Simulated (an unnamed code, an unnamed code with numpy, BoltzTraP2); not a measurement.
# Band extrema and thermoelectric coefficients of LaAgS2 (invented, alpha-NaFeO2 type), part 3 of 3

Wanted: the gap, valleys, effective masses and constant-relaxation-time transport of LaAgS2 (invented, alpha-NaFeO2 type).

unnamed code; DFT LDA, scalar-relativistic, plane waves, PAW.

So far, hole density-of-states mass at 300 K (m_e): step 10 (transport from the interpolated bands) 2.92.

## 11. BoltzTraP2

BoltzTraP2 reads the same dense bands, as an independent check.

This step: DFT LDA, scalar-relativistic, plane waves, PAW; rigid bands, constant relaxation time (BoltzTraP2 26.3.1).

The run is started by

```console
> btp2 -vv -n 2 interpolate -m 5 -e -0.1 -E 0.1 boltztrap.boltztrap
> btp2 -vv -n 2 integrate interpolation.bt2 200:900:200
```

Wall time 8.9 s (2 threads of Intel Xeon at 2.60GHz (Ice Lake), shared host); peak memory 0.93 GiB.

Resolved: 1.6 or more steps of the interpolation mesh to the thermal or Fermi wavevector, and some 400 points in the thermal shell; interpolated between the rows of .condtens and .halltens to the stated doping; y agrees with x. Transport, by row, the first 40 of 48 rows:

| T (K) | doping (cm^-3, + holes) | mu - E_VBM (eV) | S x (uV/K) | S z (uV/K) | sigma/tau x (1/(Ω m s)) | sigma/tau z (1/(Ω m s)) | kappa_e/tau x (W/(m K s)) | kappa_e/tau z (W/(m K s)) | R_H xyz, B along z (cm³/C) | resolved by the mesh |
| --- | --- | --- | --- | --- | --- | --- | --- | --- | --- | --- |
| 200 | -1.00e21 | 1.981 | -55 | -56.7 | 4.01e19 | 1.94e19 | 1.84e14 | 9.32e13 | -0.00501 | yes |
| 200 | -3.00e20 | 1.912 | -103.4 | -103.3 | 1.40e19 | 6.77e18 | 5.95e13 | 2.89e13 | -0.0166 | no |
| 200 | -1.00e20 | 1.875 | -175 | -173.7 | 4.92e18 | 2.39e18 | 1.91e13 | 9.38e12 | -0.0491 | no |
| 200 | -3.00e19 | 1.847 | -268.6 | -266.7 | 1.49e18 | 7.30e17 | 5.63e12 | 2.76e12 | -0.164 | yes |
| 200 | -1.00e19 | 1.825 | -359.9 | -357.7 | 5.00e17 | 2.45e17 | 1.86e12 | 9.17e11 | -0.493 | no |
| 200 | -1.00e18 | 1.785 | -556.8 | -554.2 | 5.00e16 | 2.45e16 | 1.85e11 | 9.14e10 | -4.94 | no |
| 200 | 1.00e18 | 0.0699 | 580.8 | 582 | 5.73e16 | 4.69e16 | 2.73e11 | 2.32e11 | 4.33 | no |
| 200 | 1.00e19 | 0.0293 | 385.2 | 386.7 | 5.71e17 | 4.67e17 | 2.74e12 | 2.33e12 | 0.432 | no |
| 200 | 3.00e19 | 0.0085 | 296.4 | 298.6 | 1.70e18 | 1.39e18 | 8.20e12 | 6.95e12 | 0.143 | no |
| 200 | 1.00e20 | -0.018 | 210.4 | 213.8 | 5.55e18 | 4.54e18 | 2.68e13 | 2.27e13 | 0.0423 | no |
| 200 | 3.00e20 | -0.0488 | 149.1 | 153.5 | 1.60e19 | 1.32e19 | 7.42e13 | 6.26e13 | 0.0138 | no |
| 200 | 1.00e21 | -0.0954 | 89.5 | 92.4 | 4.97e19 | 4.26e19 | 2.10e14 | 1.79e14 | 0.00409 | no |
| 400 | -1.00e21 | 1.966 | -106.2 | -111.9 | 3.63e19 | 1.80e19 | 3.00e14 | 1.55e14 | -0.00523 | yes |
| 400 | -3.00e20 | 1.892 | -178.6 | -181.7 | 1.26e19 | 6.15e18 | 9.73e13 | 4.98e13 | -0.0171 | yes |
| 400 | -1.00e20 | 1.842 | -262.2 | -264.2 | 4.40e18 | 2.14e18 | 3.26e13 | 1.66e13 | -0.0508 | yes |
| 400 | -3.00e19 | 1.796 | -361.8 | -363.4 | 1.34e18 | 6.53e17 | 9.76e12 | 4.97e12 | -0.169 | yes |
| 400 | -1.00e19 | 1.757 | -455.3 | -456.7 | 4.49e17 | 2.19e17 | 3.25e12 | 1.66e12 | -0.506 | yes |
| 400 | -1.00e18 | 1.677 | -653.1 | -654.4 | 4.50e16 | 2.19e16 | 3.24e11 | 1.65e11 | -5.06 | yes |
| 400 | 1.00e18 | 0.1865 | 710 | 713.8 | 5.14e16 | 4.32e16 | 4.08e11 | 3.42e11 | 4.18 | yes |
| 400 | 1.00e19 | 0.1068 | 512.3 | 516 | 5.14e17 | 4.32e17 | 4.08e12 | 3.43e12 | 0.418 | yes |
| 400 | 3.00e19 | 0.0682 | 418.9 | 422.6 | 1.54e18 | 1.29e18 | 1.22e13 | 1.02e13 | 0.139 | yes |
| 400 | 1.00e20 | 0.024 | 319.2 | 322.8 | 5.08e18 | 4.28e18 | 3.99e13 | 3.34e13 | 0.0416 | yes |
| 400 | 3.00e20 | -0.0206 | 233.4 | 236.6 | 1.49e19 | 1.27e19 | 1.15e14 | 9.59e13 | 0.0138 | yes |
| 400 | 1.00e21 | -0.0819 | 147.1 | 148.5 | 4.75e19 | 4.09e19 | 3.61e14 | 3.01e14 | 0.00407 | yes |
| 600 | -1.00e21 | 1.942 | -147.3 | -155.4 | 3.18e19 | 1.61e19 | 3.28e14 | 1.81e14 | -0.00545 | yes |
| 600 | -3.00e20 | 1.857 | -232.6 | -239 | 1.08e19 | 5.38e18 | 1.09e14 | 5.94e13 | -0.0179 | yes |
| 600 | -1.00e20 | 1.792 | -320.8 | -326.6 | 3.75e18 | 1.86e18 | 3.75e13 | 2.02e13 | -0.0535 | yes |
| 600 | -3.00e19 | 1.727 | -422.2 | -427.7 | 1.14e18 | 5.65e17 | 1.13e13 | 6.12e12 | -0.178 | yes |
| 600 | -1.00e19 | 1.67 | -516.2 | -521.6 | 3.82e17 | 1.89e17 | 3.79e12 | 2.04e12 | -0.533 | yes |
| 600 | -1.00e18 | 1.55 | -714.3 | -719.7 | 3.83e16 | 1.89e16 | 3.79e11 | 2.04e11 | -5.33 | yes |
| 600 | 1.00e18 | 0.3213 | 769.3 | 770 | 4.74e16 | 4.03e16 | 4.90e11 | 3.97e11 | 4.14 | yes |
| 600 | 1.00e19 | 0.202 | 571.1 | 571.8 | 4.74e17 | 4.03e17 | 4.92e12 | 3.98e12 | 0.414 | yes |
| 600 | 3.00e19 | 0.1447 | 476.9 | 477.5 | 1.42e18 | 1.21e18 | 1.47e13 | 1.19e13 | 0.138 | yes |
| 600 | 1.00e20 | 0.0807 | 374.5 | 375 | 4.71e18 | 4.01e18 | 4.88e13 | 3.95e13 | 0.0413 | yes |
| 600 | 3.00e20 | 0.019 | 283.2 | 283.2 | 1.40e19 | 1.19e19 | 1.45e14 | 1.17e14 | 0.0137 | yes |
| 600 | 1.00e21 | -0.0593 | 188.2 | 186.7 | 4.48e19 | 3.84e19 | 4.71e14 | 3.80e14 | 0.00407 | yes |
| 800 | -1.00e21 | 1.911 | -177.4 | -188.9 | 2.75e19 | 1.43e19 | 3.12e14 | 1.88e14 | -0.00565 | yes |
| 800 | -3.00e20 | 1.811 | -270.3 | -280.4 | 9.14e18 | 4.67e18 | 1.04e14 | 6.11e13 | -0.0188 | yes |
| 800 | -1.00e20 | 1.73 | -361.3 | -370.9 | 3.15e18 | 1.60e18 | 3.56e13 | 2.09e13 | -0.0564 | yes |
| 800 | -3.00e19 | 1.645 | -463.7 | -473.1 | 9.56e17 | 4.85e17 | 1.08e13 | 6.31e12 | -0.188 | yes |

Where its mesh resolves the carriers it lies within 1 µV/K of the own sums, in the mean over directions.

## 12. Transport again, with the gap or the interpolation changed

Another number of star functions tests whether the interpolation has settled.

This step: DFT LDA, scalar-relativistic, plane waves, PAW (unnamed code with numpy post-processing).

Mean of the diagonal. The Seebeck coefficient by n-type doping:

```
n-type doping (cm^-3)  300 K (μV/K)  600 K (μV/K)  900 K (μV/K)
               1.0e17          -810          -915          -958
               1.0e18          -612          -716          -776
               3.0e18          -517          -622          -681
               1.0e19          -414          -518          -578
               3.0e19          -321          -424          -483
               1.0e20          -224          -323          -381
               3.0e20          -145          -235          -289
               1.0e21         -82.5          -150          -194
```

Mean of the diagonal. The Seebeck coefficient by p-type doping:

```csv
p-type doping (cm^-3),300 K (μV/K),600 K (μV/K),900 K (μV/K)
1.0e17,860,968,1013
1.0e18,662,770,820
3.0e18,568,675,726
1.0e19,465,572,622
3.0e19,373,477,527
1.0e20,278,375,424
3.0e20,200,284,330
1.0e21,122,188,231
```

Settings: bands on 18×18×18 points, 1322 star functions (2 a point), sums on 81×81×81; no shift of the gap.

For p-type 1e18 cm⁻³ at 900 K the Seebeck coefficient goes from 820 to 820 µV/K.

## 13. Summary of results

* gap: 1.853 eV, indirect
* valence-band maximum: k = (-0.76, -0.5, -0.24)
* conduction-band minimum: k = (0.05, 0.3, 0.3)
* electron masses (mₑ): 0.343, 0.846, 1.24
* electron valleys: 6
* hole masses (mₑ): 0.224, 0.9, 1.37
* hole valleys: 6
* Seebeck coefficient at 300 K, n-type 1e19 cm⁻³ (x, y, z): -414, -414, -414 µV/K
* Seebeck coefficient at 300 K, p-type 1e19 cm⁻³ (x, y, z): 463, 463, 468 µV/K

LaAgS2 (invented, alpha-NaFeO2 type) has an indirect gap of 1.85 eV at this level, from k = (-0.76, -0.5, -0.24) to k = (0.05, 0.3, 0.3), with conductivity masses of 0.61 mₑ (from the curvature) for electrons and 0.48 mₑ for holes. The conduction valley is strongly anisotropic: its heaviest mass is 3.6 times its lightest. A second conduction valley lies only 0.197 eV higher and fills at high doping or temperature. At 1e20 cm⁻³ and 300 K the power factor over τ is larger for holes, by a factor of 2.0; equal relaxation times are assumed, which favours heavy bands. BoltzTraP2 and the finer own interpolation differ by 0 µV/K in the median over 12 shared points, 0 at most. Between 1e17 and 1e18 cm⁻³ the Seebeck coefficient of holes falls by 198 µV/K, the (k/e) ln 10 = 198 µV/K a decade of a non-degenerate gas. At 300 K and 1e18 cm⁻³ the holes give a Lorenz number of 2.23e-8 V²/K², against 1.86e-8 for one parabolic band: non-parabolic or further bands raise it, and so does an edge that the interpolation resolves poorly, so the value is rough. Semilocal functionals usually give gaps that are too small, and light masses that are too light along with them. Spin–orbit coupling is left out, which can shift and split bands of the heavier elements. The structure was built on a prototype and is not known to exist; its stability against other structures was not tested.

[Launcher and loader lines and one remark on files are left out of these logs.]

[Logs are printed without paths, hosts, clocks, repeated set-up lines and the standing remarks that a program may print on its own settings, such as how far it seeks lower states.]

[Hosts, paths, dates, database ids (printed as entryN), source tags and the programs' standing remarks are cut or masked in the printed files.]
